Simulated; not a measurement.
## Surface bands of V(110), 15 layers

Wanted: the surface levels of V(110), 15 layers, and its levels against the vacuum.

Method: plane-wave DFT, PBE, built-in PAW.

## 1. Starting point

The cell holds 15 atoms: 15 V. Its edges and angles: a = 2.615 Å, b = 2.615 Å, c = 47.896 Å, α = 90.0°, β = 90.0°, γ = 70.5°. Vacuum lies along c.

Coordinates:

```cif
data_structure
_symmetry_space_group_name_H-M 'P 1'
_symmetry_Int_Tables_number 1
_cell_length_a 2.6154
_cell_length_b 2.6154
_cell_length_c 47.8965
_cell_angle_alpha 90.000
_cell_angle_beta 90.000
_cell_angle_gamma 70.529
_cell_volume 308.89
loop_
_atom_site_label
_atom_site_type_symbol
_atom_site_fract_x
_atom_site_fract_y
_atom_site_fract_z
_atom_site_occupancy
V1 V 0.00000 0.00000 0.18791 1
V2 V 0.50000 0.50000 0.23249 1
V3 V 0.00000 0.00000 0.27708 1
V4 V 0.50000 0.50000 0.32166 1
V5 V 0.00000 0.00000 0.36625 1
V6 V 0.50000 0.50000 0.41083 1
V7 V 0.00000 0.00000 0.45542 1
V8 V 0.50000 0.50000 0.50000 1
V9 V 0.00000 0.00000 0.54458 1
V10 V 0.50000 0.50000 0.58917 1
V11 V 0.00000 0.00000 0.63375 1
V12 V 0.50000 0.50000 0.67834 1
V13 V 0.00000 0.00000 0.72292 1
V14 V 0.50000 0.50000 0.76751 1
V15 V 0.00000 0.00000 0.81209 1
```

## 2. Relaxing the slab

The structure is relaxed first, because levels and dipoles at a surface follow the positions of the outer atoms.

Input file input.yaml:

```yaml
crystal:
  lattice:
    - [2.1354624792, -1.51, 0.0]
    - [2.1354624792, 1.51, 0.0]
    - [0.0, 0.0, 47.8964747086]
  atoms:
    - { symbol: V, position: [0.0, 0.0, 0.1879052697] }
    - { symbol: V, position: [0.5, 0.5, 0.2324902312] }
    - { symbol: V, position: [0.0, 0.0, 0.2770751927] }
    - { symbol: V, position: [0.5, 0.5, 0.3216601541] }
    - { symbol: V, position: [0.0, 0.0, 0.3662451156] }
    - { symbol: V, position: [0.5, 0.5, 0.4108300771] }
    - { symbol: V, position: [0.0, 0.0, 0.4554150385] }
    - { symbol: V, position: [0.5, 0.5, 0.5] }
    - { symbol: V, position: [0.0, 0.0, 0.5445849615] }
    - { symbol: V, position: [0.5, 0.5, 0.5891699229] }
    - { symbol: V, position: [0.0, 0.0, 0.6337548844] }
    - { symbol: V, position: [0.5, 0.5, 0.6783398459] }
    - { symbol: V, position: [0.0, 0.0, 0.7229248073] }
    - { symbol: V, position: [0.5, 0.5, 0.7675097688] }
    - { symbol: V, position: [0.0, 0.0, 0.8120947303] }
kpoints:
  mp_grid: { grid: [16, 16, 1] }
hamiltonian:
  xc: pbe
scf:
  occupations: { method: fermi_dirac, width: 0.1 }
  convergence: { dr2_threshold: 1.0e-08 }
efield:
  axis: 3
  dipole_correction: true
  ramp_position: 0.97
  ramp_width: 0.06
relax:
  f_tol: 0.01
  max_steps: 60
  constraints: [{ sites: [3, 4, 5, 6, 7, 8, 9, 10, 11] }]
output:
  write_potential: true
  write_density: true
  volumetric_format: npy
```

Run with:

```bash
> dft run input.yaml --threads 4 --pin off --max-ram 6144MiB --backend cpu --events-out ev --progress --plain --runs-dir out
```

Numbers of over 12 decimals in the logs are rounded to 6 here.

The log of the run:

```text
Engine: dft, aarch64-unknown-linux-gnu
Pseudopotentials: kind: paw
Pseudopotential: V, paw, valence charge 13, recommended cutoff 420 eV (normal), V.paw
Functional definition: PBE
  parameter kappa = 0.804
  parameter beta = 0.066725
  exchange = pbe_x(kappa = kappa, mu = beta*pi^2/3)
  correlation = pbe_c(beta = beta)
Crystal: 15 atoms, lattice volume = 308.889 Å³
Basis set: ecut = 420 eV, 5975 PW (Γ), exchange–correlation on 36×36×648 points (8 copies of the dense FFT grid, shifted against one another)
Bands: 117, of which v1, the nominal top of the filled ones, is band 98 counted from 1 (97 counted from 0)
Symmetry: 4 space group operations
k-points: 73 of 256
Non-local potential: V, projectors of the file, l = 0: 3, l = 1: 2, l = 2: 3, l = 3: 1
PAW form: soft (Blöchl's): semilocal exchange-correlation on the pseudo side does not see the compensation charge
PAW one-centre angular grid: V, 590 points (default); XC on 64 Gauss nodes
Initial density: superposition of atomic densities (neutral atoms: chi_scale 0, normalization atom), corrected by the library's trained network
Initial wavefunctions: pseudopotential atomic-orbital guess
Functional: x = pbe(κ = 0.804, μ = 0.219515), c = pbe(β = 0.066725)
SCF iter   1: F=—  HF=-43685.058150 eV  |F-HF|=—  |Δ(HF+E_count)|=         —  Δρ=3.69e-2  dr2=2.94e2  ethr=1.77e-3  p=0.000 e·Å  D=2.04e-13 V/Å  ΔV_dip=-0.00 eV  dr2_dipole=1.70e-6  V_vac-E_F(+/−)=5.20/5.20 eV  ⟨swp⟩=8.2  Hψ=35160  notcnv=0
efield: sawtooth ramp at fractional position 0.9700 (set: `efield.ramp_position`, or a place that a band, a saddle search or an elastic batch's reference lends), width 0.0600; the density the first Hamiltonian is built on has a dipole p = 0.000 e·Å; the dipole correction subtracts the counter field D = 2.04e-13 V/Å, which shifts the + side's vacuum level by -0.00 eV against the − side's; the planar-averaged density in the ramp window peaks in size at 4.1e-5 e/Å³
preconditioner: auto → LDOS  [metal: Δε(μ)=0.002 eV  Ē_g=2.874 eV  σ=0.100 eV  W_gap=0.00  n_scr=38 (ndim 8)  ℏωp=18.3 eV  f_vac=0.307  D(μ)=25.55/eV (n_scr^D=316)  β→1.0]
SCF iter   2: F=—  HF=-43684.509330 eV  |F-HF|=—  |Δ(HF+E_count)|=   5.49e-1  Δρ=4.47e-3  dr2=4.29e-1  ethr=1.77e-3  p=-0.000 e·Å  D=-6.86e-6 V/Å  ΔV_dip=0.00 eV  dr2_dipole=4.23e-6  V_vac-E_F(+/−)=4.74/4.74 eV  ⟨swp⟩=3.5  Hψ=11864  notcnv=1
SCF iter   3: F=—  HF=-43684.515461 eV  |F-HF|=—  |Δ(HF+E_count)|=   6.13e-3  Δρ=3.90e-3  dr2=7.36e-2  ethr=2.20e-4  p=0.000 e·Å  D=6.03e-6 V/Å  ΔV_dip=-0.00 eV  dr2_dipole=2.81e-8  V_vac-E_F(+/−)=4.83/4.83 eV  ⟨swp⟩=2.9  Hψ=13825  notcnv=0
SCF iter   4: F=—  HF=-43684.502966 eV  |F-HF|=—  |Δ(HF+E_count)|=   1.25e-2  Δρ=7.67e-4  dr2=6.51e-3  ethr=3.77e-5  p=0.000 e·Å  D=5.29e-8 V/Å  ΔV_dip=-0.00 eV  dr2_dipole=1.50e-7  V_vac-E_F(+/−)=4.77/4.77 eV  ⟨swp⟩=2.8  Hψ=16255  notcnv=0
SCF iter   5: F=—  HF=-43684.503114 eV  |F-HF|=—  |Δ(HF+E_count)|=   1.48e-4  Δρ=1.76e-4  dr2=4.36e-4  ethr=3.34e-6  p=-0.000 e·Å  D=-3.13e-7 V/Å  ΔV_dip=0.00 eV  dr2_dipole=3.98e-8  V_vac-E_F(+/−)=4.77/4.77 eV  ⟨swp⟩=2.1  Hψ=11320  notcnv=0
SCF iter   6: F=—  HF=-43684.503192 eV  |F-HF|=—  |Δ(HF+E_count)|=   7.78e-5  Δρ=4.31e-5  dr2=1.64e-5  ethr=2.24e-7  p=-0.000 e·Å  D=-1.42e-7 V/Å  ΔV_dip=0.00 eV  dr2_dipole=1.38e-9  V_vac-E_F(+/−)=4.77/4.77 eV  ⟨swp⟩=2.0  Hψ=11773  notcnv=0
SCF iter   7: F=—  HF=-43684.503315 eV  |F-HF|=—  |Δ(HF+E_count)|=   1.23e-4  Δρ=2.53e-5  dr2=1.82e-5  ethr=8.39e-9  p=-0.000 e·Å  D=-1.45e-7 V/Å  ΔV_dip=0.00 eV  dr2_dipole=4.35e-11  V_vac-E_F(+/−)=4.77/4.77 eV  ⟨swp⟩=2.8  Hψ=14037  notcnv=0
SCF iter   8: F=—  HF=-43684.503315 eV  |F-HF|=—  |Δ(HF+E_count)|=   7.99e-7  Δρ=8.23e-6  dr2=9.87e-7  ethr=8.39e-9  p=-0.000 e·Å  D=-9.14e-8 V/Å  ΔV_dip=0.00 eV  dr2_dipole=3.31e-11  V_vac-E_F(+/−)=4.77/4.77 eV  ⟨swp⟩=1.3  Hψ=8712  notcnv=0
SCF iter   9: F=—  HF=-43684.503316 eV  |F-HF|=—  |Δ(HF+E_count)|=   1.05e-7  Δρ=4.56e-6  dr2=1.77e-7  ethr=5.06e-10  p=-0.000 e·Å  D=-2.08e-8 V/Å  ΔV_dip=0.00 eV  dr2_dipole=1.52e-14  V_vac-E_F(+/−)=4.77/4.77 eV  ⟨swp⟩=2.4  Hψ=11071  notcnv=0
SCF iter  10: F=—  HF=-43684.503316 eV  |F-HF|=—  |Δ(HF+E_count)|=   2.09e-8  Δρ=2.04e-6  dr2=1.86e-8  ethr=9.09e-11  p=-0.000 e·Å  D=-1.42e-8 V/Å  ΔV_dip=0.00 eV  dr2_dipole=8.08e-12  V_vac-E_F(+/−)=4.77/4.77 eV  ⟨swp⟩=2.2  Hψ=12668  notcnv=0
SCF iter  11: F=-43684.503316 eV  HF=-43684.503316 eV  |F-HF|=5.09e-9  |Δ(HF+E_count)|=   2.34e-9  Δρ=6.68e-7  dr2=4.17e-9  ethr=5.13e-12  p=-0.000 e·Å  D=-3.28e-9 V/Å  ΔV_dip=0.00 eV  dr2_dipole=7.36e-17  V_vac-E_F(+/−)=4.77/4.77 eV  ⟨swp⟩=9.6  Hψ=54188  notcnv=0
SCF 1 converged in 11 iterations: F = -43684.503316 eV  dr2 = 4.17e-9
  greatest PAW one-centre occupation: 1.000 electrons in one spin orbital (limit 2), on the V atom at site 1 (counted from 0), in its partial waves of l = 0
relax step   1: F+E_penalty+E_count = -43684.50331556 eV  Δ(F+E_penalty+E_count) = +0.000e0 eV  max|allowed force component| = 5.545e-1 eV/Å  Δτ_max = 0.0000 Å  (11 SCF iters, accepted)
Initial density: handed on by an earlier stage of this run
Initial wavefunctions: those handed on with the density
SCF iter   1: F=—  HF=-43684.843623 eV  |F-HF|=—  |Δ(HF+E_count)|=         —  Δρ=2.11e-2  dr2=1.31e1  ethr=3.10e-3  p=-0.000 e·Å  D=-3.28e-9 V/Å  ΔV_dip=0.00 eV  dr2_dipole=3.26e-10  V_vac-E_F(+/−)=4.80/4.80 eV  ⟨swp⟩=4.2  Hψ=19273  notcnv=0
efield: sawtooth ramp at fractional position 0.9700 (set: `efield.ramp_position`, or a place that a band, a saddle search or an elastic batch's reference lends), width 0.0600; the density the first Hamiltonian is built on has a dipole p = -0.000 e·Å; the dipole correction subtracts the counter field D = -3.28e-9 V/Å, which shifts the + side's vacuum level by +0.00 eV against the − side's; the planar-averaged density in the ramp window peaks in size at 6.1e-6 e/Å³
preconditioner: auto → LDOS  [metal: Δε(μ)=0.002 eV  Ē_g=2.899 eV  σ=0.100 eV  W_gap=0.01  n_scr=38 (ndim 8)  ℏωp=18.3 eV  f_vac=0.314  D(μ)=26.40/eV (n_scr^D=316)  β→1.0]
SCF iter   2: F=—  HF=-43684.651723 eV  |F-HF|=—  |Δ(HF+E_count)|=   1.92e-1  Δρ=7.31e-3  dr2=1.55e0  ethr=3.10e-3  p=0.000 e·Å  D=6.97e-8 V/Å  ΔV_dip=-0.00 eV  dr2_dipole=6.23e-9  V_vac-E_F(+/−)=4.44/4.44 eV  ⟨swp⟩=2.4  Hψ=11494  notcnv=0
SCF iter   3: F=—  HF=-43684.612368 eV  |F-HF|=—  |Δ(HF+E_count)|=   3.94e-2  Δρ=2.55e-3  dr2=9.73e-2  ethr=7.97e-4  p=0.000 e·Å  D=6.29e-7 V/Å  ΔV_dip=-0.00 eV  dr2_dipole=1.79e-10  V_vac-E_F(+/−)=4.69/4.69 eV  ⟨swp⟩=3.1  Hψ=12636  notcnv=0
[...]
SCF iter  11: F=-43684.617231 eV  HF=-43684.617231 eV  |F-HF|=4.33e-9  |Δ(HF+E_count)|=   9.66e-9  Δρ=4.12e-7  dr2=9.48e-10  ethr=5.13e-12  p=-0.000 e·Å  D=-4.62e-9 V/Å  ΔV_dip=0.00 eV  dr2_dipole=1.09e-13  V_vac-E_F(+/−)=4.68/4.68 eV  ⟨swp⟩=9.3  Hψ=51762  notcnv=0
SCF 3 converged in 11 iterations: F = -43684.617231 eV  dr2 = 9.48e-10
relax step   3: F+E_penalty+E_count = -43684.61723085 eV  Δ(F+E_penalty+E_count) = -1.613e-2 eV  max|allowed force component| = 2.801e-2 eV/Å  Δτ_max = 0.0800 Å  (11 SCF iters, accepted)
SCF iter   1: F=—  HF=-43684.618017 eV  |F-HF|=—  |Δ(HF+E_count)|=         —  Δρ=1.13e-3  dr2=4.39e-2  ethr=5.89e-5  p=-0.000 e·Å  D=-4.62e-9 V/Å  ΔV_dip=0.00 eV  dr2_dipole=8.96e-12  V_vac-E_F(+/−)=4.68/4.68 eV  ⟨swp⟩=1.8  Hψ=11078  notcnv=0
efield: sawtooth ramp at fractional position 0.9700 (set: `efield.ramp_position`, or a place that a band, a saddle search or an elastic batch's reference lends), width 0.0600; the density the first Hamiltonian is built on has a dipole p = -0.000 e·Å; the dipole correction subtracts the counter field D = -4.62e-9 V/Å, which shifts the + side's vacuum level by +0.00 eV against the − side's; the planar-averaged density in the ramp window peaks in size at 5.2e-6 e/Å³
preconditioner: auto → LDOS  [metal: Δε(μ)=0.001 eV  Ē_g=2.901 eV  σ=0.100 eV  W_gap=0.00  n_scr=38 (ndim 8)  ℏωp=18.3 eV  f_vac=0.318  D(μ)=26.39/eV (n_scr^D=316)  β→1.0]
SCF iter   2: F=—  HF=-43684.617376 eV  |F-HF|=—  |Δ(HF+E_count)|=   6.41e-4  Δρ=2.58e-4  dr2=1.05e-3  ethr=2.25e-5  p=-0.000 e·Å  D=-9.48e-9 V/Å  ΔV_dip=0.00 eV  dr2_dipole=2.16e-13  V_vac-E_F(+/−)=4.69/4.69 eV  ⟨swp⟩=1.2  Hψ=9897  notcnv=0
SCF iter   3: F=—  HF=-43684.617417 eV  |F-HF|=—  |Δ(HF+E_count)|=   4.12e-5  Δρ=2.03e-4  dr2=4.78e-4  ethr=5.37e-7  p=-0.000 e·Å  D=-1.46e-8 V/Å  ΔV_dip=0.00 eV  dr2_dipole=7.21e-12  V_vac-E_F(+/−)=4.68/4.68 eV  ⟨swp⟩=2.4  Hψ=13820  notcnv=0
SCF iter   4: F=—  HF=-43684.617363 eV  |F-HF|=—  |Δ(HF+E_count)|=   5.48e-5  Δρ=5.27e-5  dr2=1.58e-5  ethr=2.45e-7  p=-0.000 e·Å  D=-8.15e-9 V/Å  ΔV_dip=0.00 eV  dr2_dipole=1.65e-12  V_vac-E_F(+/−)=4.69/4.69 eV  ⟨swp⟩=2.1  Hψ=12623  notcnv=0
SCF iter   5: F=—  HF=-43684.617485 eV  |F-HF|=—  |Δ(HF+E_count)|=   1.23e-4  Δρ=1.43e-5  dr2=1.29e-6  ethr=8.13e-9  p=-0.000 e·Å  D=-3.75e-9 V/Å  ΔV_dip=0.00 eV  dr2_dipole=1.03e-11  V_vac-E_F(+/−)=4.69/4.69 eV  ⟨swp⟩=3.0  Hψ=15618  notcnv=0
SCF iter   6: F=—  HF=-43684.617486 eV  |F-HF|=—  |Δ(HF+E_count)|=   6.75e-7  Δρ=3.69e-6  dr2=9.44e-8  ethr=6.63e-10  p=0.000 e·Å  D=1.09e-9 V/Å  ΔV_dip=-0.00 eV  dr2_dipole=2.82e-12  V_vac-E_F(+/−)=4.69/4.69 eV  ⟨swp⟩=2.1  Hψ=11742  notcnv=0
SCF iter   7: F=—  HF=-43684.617486 eV  |F-HF|=—  |Δ(HF+E_count)|=   1.26e-7  Δρ=1.53e-6  dr2=4.93e-8  ethr=5.13e-12  p=0.000 e·Å  D=2.69e-9 V/Å  ΔV_dip=-0.00 eV  dr2_dipole=4.90e-12  V_vac-E_F(+/−)=4.69/4.69 eV  ⟨swp⟩=10.2  Hψ=57741  notcnv=0
SCF iter   8: F=-43684.617486 eV  HF=-43684.617486 eV  |F-HF|=1.88e-9  |Δ(HF+E_count)|=   1.18e-8  Δρ=5.53e-7  dr2=5.63e-9  ethr=5.13e-12  p=0.000 e·Å  D=2.23e-9 V/Å  ΔV_dip=-0.00 eV  dr2_dipole=7.69e-16  V_vac-E_F(+/−)=4.69/4.69 eV  ⟨swp⟩=7.6  Hψ=47349  notcnv=0
SCF 4 converged in 8 iterations: F = -43684.617486 eV  dr2 = 5.63e-9
relax step   4: F+E_penalty+E_count = -43684.61748601 eV  Δ(F+E_penalty+E_count) = -2.552e-4 eV  max|allowed force component| = 1.458e-3 eV/Å  Δτ_max = 0.0045 Å  (8 SCF iters, accepted)
NSCF: frozen V_eff on 73 k-points
the search or the solves at the SCF's close seem to have found levels that the self-consistency loop had missed (the run counts 1). By its estimate they hold under 1e-12 electrons; where the run keeps them, the occupations were computed again with them
WARN: The output density's exchange-correlation potential varies sharply where the density is thin. Do not read a vacuum level from v_tot or v_xc, or from such a field of the output density. On a cell that repeats whose density bears no net charge and no dipole along the vacuum's axis use v_es (v_loc + v_h of the components); under efield.dipole_correction with no amplitude use v_es + v_field, which holds any externa [...]
SCF converged after 8 iterations
Free energy (F): -43684.617486 eV
Harris-Foulkes:  -43684.617486 eV  (|F-HF|=1.88e-9)
Internal energy: -43683.757980 eV  (E = F + TS)
E sigma→0 (E₀):  -43684.187733 eV
Entropy (-TS):   -0.859506 eV (-57.300 meV/atom)
Fermi energy:    9.311732 eV
Dipole field:    D = 0.000000 V/Å  (p = 0.000000 e·Å, saw-weighted, corrected)
Work function:   Φ+ = 4.6865 eV   Φ− = 4.6865 eV
Levels:          The Fermi level and band energies are counted from a zero that moves with the ramp; work functions are not
--- Per-component energies (eV) ---
  E_band       = -3581.502784
  E_kinetic    = 5039.195083
  E_local      = -499336.366475  (includes V_loc(G=0)·N_el)
  E_nonlocal   = -681.058040
  E_hartree    = 248419.996049
  E_xc         = -1953.497242
  E_vxc        = -2476.224651  (∫ρ·V_xc dr)
  E_paw        = -16691.356899  (= ΣΔE_a)
  E_vpaw       = -2967.083413  (= ΣTr[D̂ρ^β])
  E_aug_tail   = 0.003988  (compensation charges beyond the density's cutoff)
  E_efield     = 0.000000  (sawtooth field / dipole correction)
  E_vefield    = 0.000000  (∫n·V_field dr)
  E_ewald      = 221519.325557
  E_smearing   = -0.859506  (= −TS)
  E_closure    = -0.000000  (closes the sum)
  Σ components = -43684.617486   (vs F -43684.617486, Δ=0.00e0)
--- Forces (eV/Å), atoms counted from 1 ---
  atom   1  V      0.00000000     0.00000000    -0.00051508
  atom   2  V      0.00000000     0.00000000    -0.00015043
  atom   3  V      0.00000000     0.00000000     0.00145821
  atom   4  V      0.00000000     0.00000000     0.11309535
  atom   5  V      0.00000000     0.00000000     0.02720563
  atom   6  V      0.00000000     0.00000000     0.01013125
  atom   7  V      0.00000000     0.00000000    -0.00187869
  atom   8  V      0.00000000     0.00000000    -0.00000007
  atom   9  V      0.00000000     0.00000000     0.00187892
  atom  10  V      0.00000000     0.00000000    -0.01013107
  atom  11  V      0.00000000     0.00000000    -0.02720591
  atom  12  V      0.00000000     0.00000000    -0.11309552
  atom  13  V      0.00000000     0.00000000    -0.00145825
  atom  14  V      0.00000000     0.00000000     0.00015053
  atom  15  V      0.00000000     0.00000000     0.00051495
  max |Σ_I F_I| component: 1.70e-7 eV/Å
--- Band table (eV; the first three rows and the last of 73) ---
  k-point 0: bands = [... 94 lower, 9.6078, 9.6189, 9.6443, 9.6600, 9.6734, 9.6903, 9.7025, 9.7106, ... 15 higher]
  k-point 1: bands = [... 94 lower, 9.5266, 9.5741, 9.6149, 9.6244, 9.6376, 9.6482, 9.6893, 9.7193, ... 15 higher]
  k-point 2: bands = [... 94 lower, 9.3574, 9.4071, 9.4669, 9.4916, 9.5079, 9.5426, 9.5800, 9.6108, ... 15 higher]
  k-point 72: bands = [... 94 lower, 9.9711, 10.0345, 10.4811, 10.5471, 10.8047, 10.8271, 10.9211, 11.0267, ... 15 higher]
--- Relaxed structure (4 steps of the walk, 4 accepted, 0 SCFs on fresh bases) ---
  F+E_penalty+E_count = -43684.61748601 eV   max|allowed force component| = 1.458e-3 eV/Å
  atoms:
    - { symbol: V, position: [0.0, 0.0, 0.192980] }
    - { symbol: V, position: [0.500000, 0.500000, 0.234123] }
    - { symbol: V, position: [0.0, 0.0, 0.278274] }
    - { symbol: V, position: [0.500000, 0.500000, 0.321660] }
    - { symbol: V, position: [0.0, 0.0, 0.366245] }
    - { symbol: V, position: [0.500000, 0.500000, 0.410830] }
    - { symbol: V, position: [0.0, 0.0, 0.455415] }
    - { symbol: V, position: [0.500000, 0.500000, 0.500000] }
    - { symbol: V, position: [0.0, 0.0, 0.544585] }
    - { symbol: V, position: [0.500000, 0.500000, 0.589170] }
    - { symbol: V, position: [0.0, 0.0, 0.633755] }
    - { symbol: V, position: [0.500000, 0.500000, 0.678340] }
    - { symbol: V, position: [0.0, 0.0, 0.721726] }
    - { symbol: V, position: [0.500000, 0.500000, 0.765877] }
    - { symbol: V, position: [0.0, 0.0, 0.807020] }
```

The job ended after 15 min (4 threads of Arm Neoverse N1, shared host; peak memory 2.2 GiB; 59 min of CPU time).

This run has no spin polarisation, although V can carry a moment.

The steps of the relaxation:

```tsv
step	energy less that of the first step (eV)	largest force component (eV/Å)
1	0.0000	0.5545
2	-0.0978	0.2236
3	-0.1139	0.0280
4	-0.1142	0.0015
```

Forces are held to the 4 operations that the run works with; a distortion that breaks them can't arise in this run.

The atoms that moved most (Å):

```tsv
atom	dx	dy	dz	length
V15	0.000	0.000	-0.243	0.243
V1	0.000	0.000	0.243	0.243
V14	0.000	0.000	-0.078	0.078
V2	0.000	0.000	0.078	0.078
V13	0.000	0.000	-0.057	0.057
V3	0.000	0.000	0.057	0.057
```

This step gave:

| Property | Result |
| --- | --- |
| energy at zero smearing | -43684.1877 eV |
| work function, upper face | 4.687 eV |

The relaxation took 4 steps and lowered the energy by 0.11 eV; the largest force on the free atoms ends at 0.0015 eV/Å.

The work function of the upper face is 4.69 eV.

(Part 1 of 2 ends here.)

[Logs are printed without paths, hosts, clocks, repeated set-up lines and the standing remarks that a program may print on its own settings, such as how far it seeks lower states.]

[Hosts, paths, dates, database ids (printed as entryN), source tags and the programs' standing remarks are cut or masked in the printed files.]

[Maps of the electrostatic potential energy from the program leave out the sawtooth potential of an applied field or a dipole correction, so their vacuum need not be flat; planar profiles and work functions include it.]
